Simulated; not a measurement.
# Rb3N (model cell, started as BiF3 type): following an unstable mode, part 3 of 3

Which phase does Rb3N (model cell, started as BiF3 type) fall into along its unstable mode, and how much energy does it gain?

DFT PBEsol, scalar-relativistic, plane waves, PAW.

So far. Step 4 (The mode frozen in, largest atomic shift 0.45 Å): The run ends at a pressure of 0.52 GPa, with forces up to 0.11 eV/Å. Step 5 (Energy along the mode, all amplitudes (two of the runs …): The lowest of the steps tried is at 0.45 Å, 6.50 meV/atom below the parent; the bottom of the well need not coincide with a step.

The structure was built from a prototype and need not be the compound's stable phase.

### Step 6. Relaxing from the distorted cell (continued)

Electrostatic potential energy in the ac plane of the cell as run, not the conventional one, at fractional y = 0.276, with atoms of Rb within 0.2 Å of it. With pseudopotentials it is smooth inside the atoms' cores, unlike the true potential.

Ten even steps from '_' (-59 eV) to '@' (6 eV), each cell a mean:
```
@@@@@@@@@@@@@@@@@@@@@@@@@@@@@@@@@@@@@@@@@@@@@@@@@@
@@@@@@@@@@@@@@@@@@@@@@@@@@@@@@@@@@@@@@@@@@@@@@@@@@
@@@@@@@@@@@@@@@@@@@@@@@@@@@@@@@@@@@@@@@@@@@@@@@@@@
@@@@@@@@@@@@@@@@@@@@%%@@@@@@@@@@@@@@@@@@@@@@@@@@@@
@@@@@@@@@@@@@@@@@@@@%%%%@@@@@@@@@@@@@@@@@@@@@@@@@@
@@@@@@@@@@@@@@@@@@@@@@@@@@@@@@@@@@@@@@@@@@@@@@@@@@
@@@@%%####%%@@@@@@@@@@@@@@@@@@@@@@@@@@@@@@@@@@@@@@
@@%%++....==##@@@@@@@@@@@@@@@@@@@@@@@@@@@@@@@@@@@@
@@%%--______==%%@@@@@@@@@@@@@@@@@@@@@@@@@@@@@@@@@@
@@%%==______::##@@@@@@@@@@@@@@@@@@@@@@@@@@@@@@@@@@
@@@@##--____--##@@@@@@@@@@@@@@@@@@@@@@@@@@@@@@@@@@
@@@@@@%%**++##%%@@@@@@@@@@@@@@@@@@@@@@@@@@@@@@@@@@
@@@@@@@@@@%%@@@@@@@@@@@@@@@@@@@@@@@@@@@@@@@@@@@@@@
```
Columns run along a (9.0 Å; values clipped at the 3rd and 97th percentile), rows up along c (4.9 Å). Atoms in or near the plane, at fractional coordinates: Rb at (0.17, 0.28).

ELF in the ac plane of the cell as run, not the conventional one, at fractional y = 0.276, with atoms of Rb within 0.2 Å of it. It is the smooth field of the valence electrons, not physical close to the nuclei.

Ten even steps from '0' (0.02) to '9' (0.86), each cell a mean:
```
0000000000000000000001221
1000000001100000000011221
0000110012431000011112211
0000000014653100011233210
0000000014664100001233200
0245310002554100001244200
2699973001232000001233100
4899998300000000001243100
4996279710000000011244100
2896149930000000011233200
1599889830000000001123200
0168999620000000000012210
0013564200000000000011210
```
Columns run along a (9.0 Å), rows up along c (4.9 Å). Atoms in or near the plane, at fractional coordinates: Rb at (0.17, 0.28).

Valence density in the ac plane of the cell as run, not the conventional one, at fractional y = 0.276, with atoms of Rb within 0.2 Å of it. It is the smooth field of the valence electrons, not physical close to the nuclei.

Values in e/Å³, 7 rows by 16 columns, each cell a mean:
```
0.0 0.0 0.0 0.1 0.1 0.1 0.1 0.0 0.0 0.0 0.0 0.0 0.0 0.0 0.0 0.0
0.0 0.0 0.0 0.0 0.1 0.2 0.3 0.2 0.1 0.0 0.0 0.0 0.0 0.0 0.0 0.0
0.0 0.0 0.1 0.0 0.1 0.2 0.3 0.3 0.1 0.0 0.0 0.0 0.0 0.0 0.0 0.0
0.1 0.5 0.8 0.5 0.1 0.1 0.1 0.1 0.1 0.0 0.0 0.0 0.0 0.0 0.0 0.0
0.2 1.3 1.8 1.7 0.7 0.1 0.0 0.0 0.0 0.0 0.0 0.0 0.0 0.0 0.0 0.0
0.1 0.7 1.7 1.9 1.0 0.1 0.0 0.0 0.0 0.0 0.0 0.0 0.0 0.0 0.0 0.0
0.0 0.1 0.4 0.6 0.3 0.1 0.0 0.0 0.0 0.0 0.0 0.0 0.0 0.0 0.0 0.0
```
Columns run along a (9.0 Å), rows up along c (4.9 Å). Atoms in or near the plane, at fractional coordinates: Rb at (0.17, 0.28).

The distorted start has space group R3m; the relaxation ends in R3m.

### Step 7. Modes of the new phase

A relaxed structure may still be a saddle point, so its zone-centre modes are computed. No field response is asked, since the mesh shows no gap.

input.yaml

```yaml
crystal:
  lattice:
    - [-2.631072283, 6.0636127026, 6.0636127026]
    - [3.4325404196, 0.0, 3.4325404196]
    - [3.4325404196, 3.4325404196, 0.0]
  atoms:
    - { symbol: "N", position: [0.3484961689, -0.1161653896, -0.1161653896] }
    - { symbol: Rb, position: [0.1721450692, 0.2759516436, 0.2759516436] }
    - { symbol: Rb, position: [0.6740586872, 0.775313771, 0.775313771] }
    - { symbol: Rb, position: [0.3914047933, 0.5361984023, 0.5361984023] }
kpoints:
  mp_grid: { grid: [8, 8, 8] }
hamiltonian:
  xc: pbesol
scf:
  occupations: { method: methfessel_paxton, width: 0.15 }
output:
  eigenvalues: true
phonons:
  method: dfpt
```

Started as:

```console
$ dft run input.yaml --threads 4 --pin off --max-ram 7168MiB --backend cpu --events-out ev --progress --plain --runs-dir out
```

Numbers of over 12 decimals in the logs are rounded to 6 here.

The log of the run:

```text
[...]
Crystal: 4 atoms, lattice volume = 173.887 Å³
Basis set: ecut = 420 eV, 3359 PW (Γ), exchange–correlation on 120×120×120 points (8 copies of the dense FFT grid, shifted against one another)
Bands: 20, of which v1, the nominal top of the filled ones, is band 16 counted from 1 (15 counted from 0)
Symmetry: 6 space group operations
k-points: 150 of 512 (irreducible under 2 space group operations, time reversal used)
[...]
SCF iter   1: F=—  HF=-10027.242913 eV  |F-HF|=—  |Δ(HF+E_count)|=         —  Δρ=2.24e-2  dr2=2.52e0  ethr=1.77e-3  ⟨swp⟩=8.1  Hψ=15979  notcnv=0
[...]
SCF iter  13: F=-10027.078163 eV  HF=-10027.078163 eV  |F-HF|=1.82e-12  |Δ(HF+E_count)|=  3.46e-11  S|Δr|=    0.00e0  Δρ=4.55e-8  dr2=7.24e-12  ethr=1.00e-12  ⟨swp⟩=6.0  Hψ=14648  notcnv=0
SCF 1 converged in 13 iterations: F = -10027.078163 eV  dr2 = 7.24e-12
[...]
DFPT response loops at Γ: preconditioner auto → Kerker (q_TF=auto, 2.058 Å⁻¹) (partly filled bands, converged f_vac=0.060); β = 1.00, the filter's whole step (`scf.mixing.beta` (0.50) is not read by the response loops under this deck's `scf.mixing.preconditioner`; to damp them name `kerker` or `kerker_dos`, under which they read `scf.mixing.beta`, and type it under 1.00, their step now; both keys bind the ground state too); Broyden in place of MSR1
SCF converged after 13 iterations
[...]
Free energy (F): -10027.078163 eV
[...]
Internal energy: -10027.063140 eV  (E = F + TS)
E sigma→0 (E₀):  -10027.074407 eV
Entropy (-TS):   -0.015023 eV (-3.756 meV/atom)
Fermi energy:    3.717953 eV
[...]
--- Band table (eV; the first three rows and the last of 150) ---
  k-point 0: bands = [... 12 lower, -6.8894, 2.4700, 3.1793, 3.2522, 3.2522, 5.0936, 6.5236, 7.3853]
  k-point 1: bands = [... 12 lower, -6.6994, 2.5686, 3.2040, 3.3038, 3.3207, 5.1617, 6.6909, 6.9599]
  k-point 2: bands = [... 12 lower, -6.4339, 2.7764, 3.3019, 3.4927, 3.5170, 5.3739, 6.1689, 6.9585]
  k-point 149: bands = [... 12 lower, -6.1866, 3.0413, 3.3950, 3.7546, 4.5601, 4.8353, 5.9178, 6.5645]
--- Phonons (Γ-DFPT): 4 representative perturbations + reference, on 150 of 512 k-points (Σ response iterations 15) ---
  k mesh reduced under 2 symmetry operations, with k and −k counted as one. Each operation leaves every solved perturbation unchanged. A smaller set is not used because it would not reduce the number of displacements times k-points to solve
  ASR residual: 4.982e-5 → 0.000e0 eV/Å²; symmetrization residual: 3.631e-7 eV/Å²
  ASR residual per site (eV/Å²): 4.98e-5 4.60e-5 1.98e-5 5.02e-6
[...]
non-analytic LO–TO correction: not included (Born effective charges unavailable; polar crystals: no LO–TO splitting at Γ)
```

It took 44 s on 4 threads of Intel Xeon 6975P-C (Granite Rapids), shared host; peak memory 2.1 GiB; 2.4 min of CPU time.

Numbers from this step:

- sum-rule residual before enforcement: 4.98e-5 eV/Å²
- point group: 3m
- highest optical mode at the zone centre (no LO-TO term): 212.3 cm⁻¹
- lowest optical zone-centre mode: 38.29 cm⁻¹

Patterns of degenerate modes are one choice out of their space. The modes at Γ (shares of kinetic energy by element, %):

| mode | frequency (cm⁻¹) | symmetry | N % | Rb % |
| --- | --- | --- | --- | --- |
| 1 | 0.0 | acoustic | 5 | 95 |
| 2 | 0.0 | acoustic | 5 | 95 |
| 3 | 0.0 | acoustic | 5 | 95 |
| 4 | 38.3 | E | 1 | 99 |
| 5 | 38.3 | E | 1 | 99 |
| 6 | 72.2 | A1 | 0 | 100 |
| 7 | 77.3 | E | 8 | 92 |
| 8 | 77.3 | E | 8 | 92 |
| 9 | 83.7 | A1 | 0 | 100 |
| 10 | 203.0 | E | 85 | 15 |
| 11 | 203.0 | E | 85 | 15 |
| 12 | 212.3 | A1 | 95 | 5 |

Displacements in mode 4 (38.3 cm⁻¹), the largest set to 1:
```
N1  -0.32 -0.16 -0.16
Rb2 -0.61 -0.31 -0.30
Rb3  1.00  0.51  0.49
Rb4 -0.34 -0.17 -0.17
```

Displacements in mode 12 (212.3 cm⁻¹), the largest set to 1:
```
N1  -1.00  1.00  1.00
Rb2  0.04 -0.04 -0.04
Rb3  0.07 -0.07 -0.07
Rb4  0.05 -0.05 -0.05
```

Before it was imposed, the acoustic sum rule was missed by 5.0e-5 eV/Å². Small misses are needed for a sound result but don't prove that mesh and cutoff are converged. The lowest optical mode is real, 38.3 cm⁻¹.

### Step 8. What came out

```yaml
unstable_mode_of_the_parent: q = (0, 0, 0), 85i cm⁻¹
depth_at_the_lowest_point_sampled: 6.50 meV/atom
largest_atomic_shift_at_that_point: 0.45 Å
space_group_reached_within_0p01_a: R3m
energy_gained_over_the_parent_first_relaxation_on_the_mesh_of_the_frozen_mode: 210 meV/atom
volume_per_atom_phase_reached: 43.5 Å³
lowest_optical_zone_centre_mode_phase_reached: 38.3 cm⁻¹
highest_optical_mode_at_the_zone_centre_no_lo_to_term_phase_reached: 212 cm⁻¹
```

In words: Along this mode the structure falls into R3m, 210 meV/atom below the parent. At the parent's cell the well is 6.502 meV/atom deep on the steps tried, with its lowest point at a shift of 0.45 Å. Relaxing atoms and cell changes the gain by +203.61 meV/atom against the lowest step (energies at zero smearing). Most of the total comes from this relaxation. The new phase has no imaginary mode at the zone centre of its cell; other wavevectors were not checked. Of the 6 patterns followed to their end from this parent, this one ends 92.4 meV/atom above the lowest, P2_1/m. Each path keeps the symmetry of its pattern, so a lower phase may lie along a pattern not tried. With no gap, or one that is small against the smearing, the frequencies hang on the k mesh and the smearing, most of all near Kohn anomalies. The program warns that the interpolation holds no quadrupole term, so branches close to Γ can be off in this crystal. The volume moved by more than a tenth on the k mesh of the start, so the energy gain is rough. A phonon run warned that its eigensolver left some bands unconverged in a pass. The starting cell was built on a prototype and not taken from a measurement, so the phase need not exist.

[Logs are printed without paths, hosts, clocks, repeated set-up lines and the standing remarks that a program may print on its own settings, such as how far it seeks lower states.]

[Hosts, paths, dates, database ids (printed as entryN), source tags and the programs' standing remarks are cut or masked in the printed files.]
